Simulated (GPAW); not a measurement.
**CaCl2 (1T monolayer): G0W0 on several meshes in GPAW**

Aim: the GW shift of CaCl2 (1T monolayer) against the k mesh.

Method: PBE and many-body steps on it, plane waves, in GPAW 26.7.0.

**1. The starting structure**

The cell holds 3 atoms: 1 Ca and 2 Cl. Its edges and angles: a = 4.131 Å, b = 4.131 Å, c = 14.200 Å, α = 90.0°, β = 90.0°, γ = 120.0°. Vacuum lies along c.

Coordinates:

```
Ca Cl
1.0
     4.13127    0.00000    0.00000
    -2.06564    3.57779    0.00000
     0.00000    0.00000   14.20000
Ca Cl
1 2
Direct
  0.00000 0.00000 0.50000
  0.33333 0.66667 0.59842
  0.66667 0.33333 0.40158
```

The structure was relaxed with PBE. The runs that relaxed it are not among those shown.

**2. Empty states on the mesh, 6×6×1 mesh, 351 bands**

This step: GPAW 26.7.0; DFT, PBE, plane waves, PAW.

The sums over transitions need many empty states on a uniform mesh; this step solves for them.

Input file run.py:

```python
import json
import numpy as np
from gpaw.mpi import world
from gpaw import GPAW

calc = GPAW('gs.gpw').fixed_density(kpts={'size': (6, 6, 1), 'gamma': True},
    parallel={'domain': 1, 'band': 1},
    txt='nscf.txt')
calc.diagonalize_full_hamiltonian(nbands=351)
calc.write('full.gpw', mode='all')
res = {}
kpts = calc.get_ibz_k_points()
res['kpts'] = kpts
res['eigenvalues'] = [calc.get_eigenvalues(kpt=k) for k in range(len(kpts))]
res['n_electrons'] = calc.get_number_of_electrons()

if world.rank == 0:
    with open('result.json', 'w') as f:
        json.dump(res, f, default=lambda x: x.tolist())
```

On the command line:

```console
$ mpirun -n 7 gpaw python run.py
```

Numbers of over 12 decimals in the logs are rounded to 6 here.

The program printed:

```text
Diagonalizing LCAO Hamiltonian
Converting LCAO to pw mode
convergence criteria:
- Maximum integral of absolute [eigenst]ate change: 4e-08 eV^2 / valence electron
maximum number of iterations: 100

SCF iterations
|iter     |     time |      energy | eigst |  dens |
|iter:   1|  |             | +1.68 |       |
|iter:   2|  |             | +0.52 |       |
|iter:   3|  |             | -0.19 |       |
[...]
|iter:  30|  |             | -7.15 |       |
|iter:  31|  |             | -7.35 |       |
|iter:  32|  |             | -7.55c|       |
SCF steps: 32
  __  _  _
 | _ |_)|_||  |
 |__||  | ||/\| - 26.7.0

Input parameters:
  mode=PW(ecut=450.000000),
  convergence={'density': 1e-06, 'bands': -3},
  gpts=array([21, 21, 70]),
  kpts=MonkhorstPack(size=(6, 6, 1), gamma=True),
  maxiter=100,
  nbands=19,
  occupations=Occupations(name='fermi-dirac', width=0.001, fixmagmom=False),
  parallel={'domain': 1, 'band': 1},
  xc=XC(name='PBE')
Matrix size: 4531x4531
# Writing to full.gpw (mode='all')
  [... matrices ...]

timing:  # [seconds]
  Total: 71.487  # ━━━━━━━━━━━━━━━━━━━━━━━━━━━━━━━━━━━━━━━━━━━━━━━━━━━━━━━━━━
```

Elapsed: 78 s, on 7 MPI ranks of Arm Neoverse V2, shared host; peak memory 10 GiB; 9 min of CPU time.

Numbers from this step:

| Item | Value |
| --- | --- |
| gap | 5.813 eV |
| k of the valence top | 0.1667, 0, 0 |
| k of the conduction bottom | 0.5, 0.5, 0 |
| least direct gap | 6.028 eV |
| k points computed | 7 |
| lowest point of the top converged band, above the valence top | 81.4542 eV |

On this mesh the gap is 5.813 eV.

**3. 6×6×1**

Now the one-shot GW correction: screening in the RPA, then the self-energy of the levels asked for.

This step: G0W0 on PBE, plane waves, PAW.

Input file run.py:

```python
import json
import numpy as np
from gpaw.mpi import world
from gpaw.response.g0w0 import G0W0

gw = G0W0('full.gpw',
    filename='gw',
    kpts=[0, 1, 3, 6],
    bands=(10, 14),
    ecut=24,
    nbands=56,
    truncation='2D',
    integrate_gamma='sphere',
    q0_correction=True,
    frequencies={'type': 'nonlinear', 'domega0': 0.15, 'omega2': 15.0},
    eta=0.1,
    nblocksmax=True)
gw.calculate()
res = {mode: {k: v for k, v in r.items() if k != 'sigma_eskwn'}
       for mode, r in gw.all_results.items()}

if world.rank == 0:
    with open('result.json', 'w') as f:
        json.dump(res, f, default=lambda x: x.tolist())
```

On the command line:

```console
$ mpirun -n 8 gpaw python run.py
```

The program printed:

```text
Using integrator: PointIntegrator
NonLinearFrequencyDescriptor(from 0.000 to 62.662 eV, 154 points)
Nonperiodic BCs:  [False False  True]
Using integrator: PointIntegrator
NonLinearFrequencyDescriptor(from 0.000 to 62.662 eV, 154 points)
Nonperiodic BCs:  [False False  True]
Applying analytical 2D correction to W:
    Evaluating Gamma point contribution to W on a 21x21x1 grid
  ___  _ _ _
 |   || | | |
 | | || | | |
 |__ ||_____|
 |___|

BZ k-points: Symmetries present (total): 12

  [... matrices ...]
36 k-points: 6 x 6 x 1 Monkhorst-Pack grid + [1/12,1/12,0.000000]
7 k-points in the irreducible part of the Brillouin zone
       k-points in crystal coordinates                weights
   0:     0.00000000    0.00000000    0.00000000          1/36
   1:     0.16666667    0.00000000    0.00000000          6/36
   2:     0.33333333   -0.16666667    0.00000000          6/36
   3:     0.33333333    0.00000000    0.00000000          6/36
   4:     0.33333333    0.33333333    0.00000000          2/36
   5:     0.50000000    0.33333333    0.00000000         12/36
   6:     0.50000000    0.50000000    0.00000000          3/36

Distributing spins, k-points and bands (1 x 4 x 4) over 1 process
Number of blocks: 8

Quasi particle states:
k-points (IBZ indices): [0, 1, 3, 6]
Band range: (10, 14)
  [... matrices ...]
Computational parameters:
Plane wave cut-off: 24 eV
Number of bands: 56
Coulomb cutoff: 2D
Broadening: 0.1 eV

fxc modes: GW
Kernel: RPA
Using full-frequency real axis integration
Summing all q:

Calculating screened Coulomb potential
2D Coulomb truncation
NonLinearFrequencyDescriptor(from 0.000 to 62.662 eV, 154 points)
Removing empty qpoint cache files...

Calculating chi0 body with:
    Ground state adapter containing:
    Number of spins: 1
    Number of kpoints: 36
    Number of irreducible kpoints: 7
    Number of completely occupied states: 12
    Number of partially occupied states: 12
    Occupied states memory: 5.652466 M / cpu

    Linear response parametrization:
    q_c: [1.3877787807814457e-17, 1.3877787807814457e-17, 0.0]
    Number of frequency points: 154
    Planewave cutoff: 24.0
    Number of bands: 56
    Number of planewaves: 65
    Broadening (eta): 0.1
    comm.size: 8
    kncomm.size: 1
    blockcomm.size: 8

    Memory estimate of potentially large arrays:
        chi0_wGG: 1.241016 M / cpu
Integrating chi0 body.

Symmetries of q_c:
    Direct symmetries (Uq -> q): 12
    Indirect symmetries (TUq -> q): 0
In total 12 allowed symmetries.

  [... matrices ...]
7 groups of equivalent kpoints. 80.555556% reduction.

Integral kind: spectral function
Integrating chi0 head and wings.

Symmetries of q_c:
    Direct symmetries (Uq -> q): 12
    Indirect symmetries (TUq -> q): 0
In total 12 allowed symmetries.

  [... matrices ...]
7 groups of equivalent kpoints. 80.555556% reduction.

Integral kind: spectral function wings

Calculating chi0 body with:
    Ground state adapter containing:
    Number of spins: 1
    Number of kpoints: 36
    Number of irreducible kpoints: 7
    Number of completely occupied states: 12
    Number of partially occupied states: 12
[... the further q-points ...]

Results:
f:      Occupation numbers
eps:     KS-eigenvalues [eV]
vxc:     KS vxc [eV]
exx:     Exact exchange [eV]
sigma:   Self-energies [eV]
dsigma:  Self-energy derivatives
Z:       Renormalization factors
qp:      QP-energies [eV]

k-point 0 (0): (0.000, 0.000, 0.000)                GW
band       f     eps     vxc     exx   sigma  dsigma       Z      qp
                                                                   GW
  10   1.000  -4.951 -16.781 -21.044   2.306  -0.208   0.828  -6.571
  11   1.000  -4.926 -15.977 -20.331   2.259  -0.211   0.826  -6.656
  12   0.000   1.256  -8.372  -4.314  -2.182  -0.145   0.874   2.895
  13   0.000   1.606 -14.384  -7.383  -2.732  -0.190   0.840   5.193

k-point 1 (1): (0.167, 0.000, 0.000)                GW
band       f     eps     vxc     exx   sigma  dsigma       Z      qp
                                                                   GW
  10   1.000  -5.062 -16.614 -20.896   2.301  -0.208   0.828  -6.702
  11   1.000  -4.823 -16.400 -20.718   2.287  -0.205   0.830  -6.508
[...]
k-point 2 (3): (0.333, 0.000, 0.000)                GW
band       f     eps     vxc     exx   sigma  dsigma       Z      qp
                                                                   GW
[...]
k-point 3 (6): (0.500, 0.500, 0.000)                GW
band       f     eps     vxc     exx   sigma  dsigma       Z      qp
                                                                   GW
[...]
11   1.000  -5.199 -16.062 -20.526   2.324  -0.213   0.824  -6.963
  12   0.000   0.990 -12.731  -6.707  -2.460  -0.171   0.854   4.035
  13   0.000   2.350 -15.106  -7.723  -2.879  -0.209   0.827   6.076
```

Elapsed: 20 s, on 8 MPI ranks; peak memory 2.4 GiB.

This step gave:

```yaml
g0w0_gap_on_the_mesh: 9.403 eV
least_direct_g0w0_gap_on_the_computed_points: 9.467 eV
z_at_the_valence_top: 0.8299
z_at_the_conduction_bottom: 0.8737
starting_gap_on_the_mesh: 5.813 eV
k_of_the_valence_top: 0.1667, 0, 0
k_of_the_conduction_bottom: 0, 0, 0
```

The gap on the mesh goes from 5.81 eV to 9.40 eV, a correction of +3.59 eV.

**4. Empty states on the mesh, 9×9×1 mesh, 66 bands**

This step: DFT, PBE, plane waves, PAW.

Input file run.py:

```python
import json
import numpy as np
from gpaw.mpi import world
from gpaw import GPAW

calc = GPAW('gs.gpw').fixed_density(kpts={'size': (9, 9, 1), 'gamma': True},
    nbands=77,
    convergence={'bands': 66},
    txt='nscf.txt')
calc.write('full.gpw', mode='all')
res = {}
kpts = calc.get_ibz_k_points()
res['kpts'] = kpts
res['eigenvalues'] = [calc.get_eigenvalues(kpt=k) for k in range(len(kpts))]
res['n_electrons'] = calc.get_number_of_electrons()

if world.rank == 0:
    with open('result.json', 'w') as f:
        json.dump(res, f, default=lambda x: x.tolist())
```

On the command line:

```console
$ mpirun -n 8 gpaw python run.py
```

The program printed:

```text
Diagonalizing LCAO Hamiltonian
Converting LCAO to pw mode
convergence criteria:
- Maximum integral of absolute [eigenst]ate change: 4e-08 eV^2 / valence electron
maximum number of iterations: 100

SCF iterations
|iter     |     time |      energy | eigst |  dens |
|iter:   1|  |             | +3.76 |       |
|iter:   2|  |             | +2.40 |       |
|iter:   3|  |             | +1.29 |       |
[...]
|iter:  13|  |             | -6.82 |       |
|iter:  14|  |             | -7.18 |       |
|iter:  15|  |             | -7.66c|       |
SCF steps: 15
  __  _  _
 | _ |_)|_||  |
 |__||  | ||/\| - 26.7.0

Input parameters:
  mode=PW(ecut=450.000000),
  convergence={'bands': 66},
  gpts=array([21, 21, 70]),
  kpts=MonkhorstPack(size=(9, 9, 1), gamma=True),
  maxiter=100,
  nbands=77,
  occupations=Occupations(name='fermi-dirac', width=0.001, fixmagmom=False),
  parallel={},
  xc=XC(name='PBE')
# Writing to full.gpw (mode='all')
  [... matrices ...]

timing:  # [seconds]
  Total: 0.088  # ━━━━━━━━━━━━━━━━━━━━━━━━━━━━━━━━━━━━━━━━━━━━━━━━━━━━━━━━━━━
```

Wall time 15 s (8 MPI ranks); peak memory 1.4 GiB.

This step gave:

```yaml
gap: 5.817 eV
k_of_the_valence_top: 0.2222, -0.1111, 0
k_of_the_conduction_bottom: 0.4444, 0, 0
least_direct_gap: 6.028 eV
k_points_computed: 12
lowest_point_of_the_top_converged_band_above_the_valence_top: 25.00 eV
```

On this mesh the gap is 5.817 eV.

**5. 9×9×1**

This step: G0W0 on PBE, plane waves, PAW.

Input file run.py:

```python
import json
import numpy as np
from gpaw.mpi import world
from gpaw.response.g0w0 import G0W0

gw = G0W0('full.gpw',
    filename='gw',
    kpts=[0, 2, 5, 9],
    bands=(10, 14),
    ecut=24,
    nbands=56,
    truncation='2D',
    integrate_gamma='sphere',
    q0_correction=True,
    frequencies={'type': 'nonlinear', 'domega0': 0.15, 'omega2': 15.0},
    eta=0.1,
    nblocksmax=True)
gw.calculate()
res = {mode: {k: v for k, v in r.items() if k != 'sigma_eskwn'}
       for mode, r in gw.all_results.items()}

if world.rank == 0:
    with open('result.json', 'w') as f:
        json.dump(res, f, default=lambda x: x.tolist())
```

On the command line:

```console
$ mpirun -n 8 gpaw python run.py
```

The program printed:

```text
Using integrator: PointIntegrator
NonLinearFrequencyDescriptor(from 0.000 to 62.662 eV, 154 points)
Nonperiodic BCs:  [False False  True]
Using integrator: PointIntegrator
NonLinearFrequencyDescriptor(from 0.000 to 62.662 eV, 154 points)
Nonperiodic BCs:  [False False  True]
Applying analytical 2D correction to W:
    Evaluating Gamma point contribution to W on a 15x15x1 grid
  ___  _ _ _
 |   || | | |
 | | || | | |
 |__ ||_____|
 |___|

BZ k-points: Symmetries present (total): 12

  [... matrices ...]
81 k-points: 9 x 9 x 1 Monkhorst-Pack grid
12 k-points in the irreducible part of the Brillouin zone
       k-points in crystal coordinates                weights
   0:     0.00000000    0.00000000    0.00000000          1/81
   1:     0.11111111    0.00000000    0.00000000          6/81
   2:     0.22222222   -0.11111111    0.00000000          6/81
[...]
9:     0.44444444    0.00000000    0.00000000          6/81
          ...
  11:     0.44444444    0.44444444    0.00000000          6/81

Distributing spins, k-points and bands (1 x 4 x 4) over 1 process
Number of blocks: 8

Quasi particle states:
k-points (IBZ indices): [0, 2, 5, 9]
Band range: (10, 14)
  [... matrices ...]
Computational parameters:
Plane wave cut-off: 24 eV
Number of bands: 56
Coulomb cutoff: 2D
Broadening: 0.1 eV

fxc modes: GW
Kernel: RPA
Using full-frequency real axis integration
Summing all q:

Calculating screened Coulomb potential
2D Coulomb truncation
NonLinearFrequencyDescriptor(from 0.000 to 62.662 eV, 154 points)
Removing empty qpoint cache files...

Calculating chi0 body with:
    Ground state adapter containing:
    Number of spins: 1
    Number of kpoints: 81
    Number of irreducible kpoints: 12
    Number of completely occupied states: 12
[...]
Indirect symmetries (TUq -> q): 0
In total 12 allowed symmetries.

  [... matrices ...]
12 groups of equivalent kpoints. 85.185185% reduction.

Integral kind: spectral function
Integrating chi0 head and wings.

Symmetries of q_c:
    Direct symmetries (Uq -> q): 12
    Indirect symmetries (TUq -> q): 0
In total 12 allowed symmetries.

  [... matrices ...]
12 groups of equivalent kpoints. 85.185185% reduction.

Integral kind: spectral function wings

Calculating chi0 body with:
    Ground state adapter containing:
    Number of spins: 1
    Number of kpoints: 81
    Number of irreducible kpoints: 12
    Number of completely occupied states: 12
    Number of partially occupied states: 12
[... the further q-points ...]

Results:
f:      Occupation numbers
eps:     KS-eigenvalues [eV]
vxc:     KS vxc [eV]
exx:     Exact exchange [eV]
sigma:   Self-energies [eV]
dsigma:  Self-energy derivatives
Z:       Renormalization factors
qp:      QP-energies [eV]

k-point 0 (0): (0.000, 0.000, 0.000)                GW
band       f     eps     vxc     exx   sigma  dsigma       Z      qp
                                                                   GW
  10   1.000  -4.951 -16.781 -21.044   2.306  -0.205   0.830  -6.574
  11   1.000  -4.926 -15.977 -20.331   2.260  -0.209   0.827  -6.658
  12   0.000   1.256  -8.372  -4.314  -2.180  -0.134   0.881   2.911
[...]
k-point 1 (2): (0.222, -0.111, 0.000)                GW
band       f     eps     vxc     exx   sigma  dsigma       Z      qp
                                                                   GW
[...]
k-point 2 (5): (0.333, 0.000, 0.000)                GW
band       f     eps     vxc     exx   sigma  dsigma       Z      qp
                                                                   GW
[...]
k-point 3 (9): (0.444, 0.000, 0.000)                GW
band       f     eps     vxc     exx   sigma  dsigma       Z      qp
                                                                   GW
[...]
12   0.000   1.005 -12.747  -6.710  -2.472  -0.171   0.854   4.048
  13   0.000   2.340 -15.133  -7.759  -2.879  -0.209   0.827   6.057
```

It took 51 s on 8 MPI ranks; peak memory 3.3 GiB.

This step gave:

- G0W0 gap on the mesh: 9.399 eV
- least direct G0W0 gap on the computed points: 9.486 eV
- Z at the valence top: 0.8288
- Z at the conduction bottom: 0.8815
- starting gap on the mesh: 5.817 eV
- k of the valence top: 0.2222, -0.1111, 0
- k of the conduction bottom: 0, 0, 0

Against G0W0 in GPAW (6×6×1 mesh, 56 bands, screening to 24 eV, full frequency, Hilbert transform), the gap moves by −0.005 eV.

**6. Side by side**

Times are wall times on 8 MPI ranks of Arm Neoverse V2, shared host, good to a factor of about two.

| run | mesh | bands | screening cutoff (eV) | DFT gap (eV) | gap on the mesh (eV) | direct (eV) | time |
| --- | --- | --- | --- | --- | --- | --- | --- |
| 6×6×1 | 6×6×1 | 56 | 24 | 5.813 | 9.403 | 9.467 | 20 s |
| 9×9×1 | 9×9×1 | 56 | 24 | 5.817 | 9.399 | 9.486 | 51 s |

**7. What came out**

| Property | Result |
| --- | --- |
| 6×6×1 | 9.403 eV |
| 9×9×1 | 9.399 eV |
| known limits | not at the basis limit |

9×9×1: −0.005 eV against 6×6×1. Bands and cutoff are finite, so the gap is not at the basis limit. The miss can reach some tenths of an eV and take either sign; the mesh is an error of its own. These stock PAW sets were not made for GW. Mesh or cutoff lie under what a gap needs, so these runs test behaviour and cost; their gaps are not to be quoted.

[Paths, hosts, dates, memory and timing lines, banners, echoed tables and standing remarks are left out of the program output.]

[Logs are printed without paths, hosts, clocks, repeated set-up lines and the standing remarks that a program may print on its own settings, such as how far it seeks lower states.]

[Runs of the session that timed out or met a known fault of the program may be left out.]

[Hosts, paths, dates, database ids (printed as entryN), source tags and the programs' standing remarks are cut or masked in the printed files.]
